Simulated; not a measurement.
Records of electronic-structure calculations.

## KMgCO3F (built on the sites of a database entry of KCdCO3F): from the cell to its phonons

The structure is hexagonal, space group P-6m2 (No. 187). The conventional cell has a = 4.985 Å, b = 4.985 Å, c = 4.026 Å, α = 90.00°, β = 90.00°, γ = 120.00°. Nearest to K lie 6 O at 2.57 Å and 3 F at 2.88 Å. Nearest to Mg lie 2 F at 2.01 Å and 6 O at 2.50 Å. Nearest to C lie 3 O at 1.28 Å. Nearest to O lie 1 C at 1.28 Å and 2 Mg at 2.50 Å and 2 K at 2.57 Å. Nearest to F lie 2 Mg at 2.01 Å and 3 K at 2.88 Å. Farther neighbours and most contacts between anions are not listed.

| Property | Result |
| --- | --- |
| method | DFT PBEsol, scalar-relativistic, plane waves, norm-conserving pseudopotentials |
| program | unnamed code |
| settings of one run | cutoff 1142.88 eV, 6×6×8 k-mesh, 1×1×2 q-mesh, fixed occupations |
| cost | 2 runs, 7.7 min in all on 8 threads of Arm Neoverse V2, shared host (the runs of this entry) |
| notes | The structure was built from a prototype and need not be the compound’s stable phase. The program’s warnings: phonon interpolation lacks quadrupole term and vibrations at or below zero. The q mesh is too sparse to interpolate, so only the solved wavevectors are given. The program warns that the interpolation holds no quadrupole term, so branches close to Γ can be off in this crystal. The starting cell was built on a prototype and not taken from a measurement, so the phase need not exist. With the macroscopic field of the longitudinal modes the top of the zone-centre spectrum lies at 1586 cm⁻¹, against 1500 cm⁻¹ without it. These are harmonic frequencies at zero temperature: anharmonic shifts, linewidths and thermal expansion are left out. |
| space group (within 0.01 Å) | P-6m2 |
| volume per atom | 12.4 Å³ |
| gap on the k-mesh | 3.67 eV |
| highest optical mode at the zone centre (no LO-TO term) | 1500 cm⁻¹ |
| top of the zone-centre spectrum with the field | 1586 cm⁻¹ |
| lowest optical zone-centre mode | -268 cm⁻¹ |
| mean high-frequency dielectric constant | 2.48 |
| largest Born charge (third of the trace) | 2.24 e |
| lowest mode on the q mesh (acoustic modes at Γ apart) | -268 cm⁻¹ |
| imaginary modes on the 1×1×2 q mesh | yes |

Modes are clearly imaginary (beyond 10i cm⁻¹) at 2 of the 2 irreducible wavevectors, most at q = (0, 0, -0.5) (268.2i cm⁻¹), so this structure is not a minimum of the energy. Without the field, the optical modes at Γ span -268 to 1500 cm⁻¹ (negative means imaginary).

[Hosts, paths, dates, database ids (printed as entryN), source tags and the programs' standing remarks are cut or masked in the printed files.]
